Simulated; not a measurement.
Records of electronic-structure calculations.

```
Sr2SnS2O2: relaxing a made-up structure
1.0
    -2.58800    2.58800    6.03222
     2.58800   -2.58800    6.03222
     2.58800    2.58800   -6.03222
Sn Sr S O
1 2 2 2
Direct
  0.00000 0.00000 0.00000
  0.64836 0.64836 0.00000
  0.35164 0.35164 0.00000
  0.50000 0.00000 0.50000
  0.00000 0.50000 0.50000
  0.83443 0.83443 0.00000
  0.16557 0.16557 0.00000
# method: DFT, PBE, plane-wave PAW, files of the set soft_1, scalar-relativistic, no spin, cell and ions relaxed at zero pressure; PAW set soft_1 (and 1 further level or step)
# program: unnamed code
# settings of one run: cutoff 420 eV, 9×9×9 k-mesh, Fermi-Dirac occupations, smearing width 0.05 eV, PAW set soft 1
# cost: 2 runs, 92 s in all on 4 threads of Arm Neoverse V1, shared host (the runs of this entry)
# space group, relaxed: I4/mmm
# conventional cell: a = 5.176, b = 5.176, c = 12.064 Å; α = 90.0°, β = 90.0°, γ = 90.0°
# volume per atom: 23.09 Å³ (guess 18.48)
```

[Logs are printed without paths, hosts, clocks, repeated set-up lines and the standing remarks that a program may print on its own settings, such as how far it seeks lower states.]

[Hosts, paths, dates, database ids (printed as entryN), source tags and the programs' standing remarks are cut or masked in the printed files.]
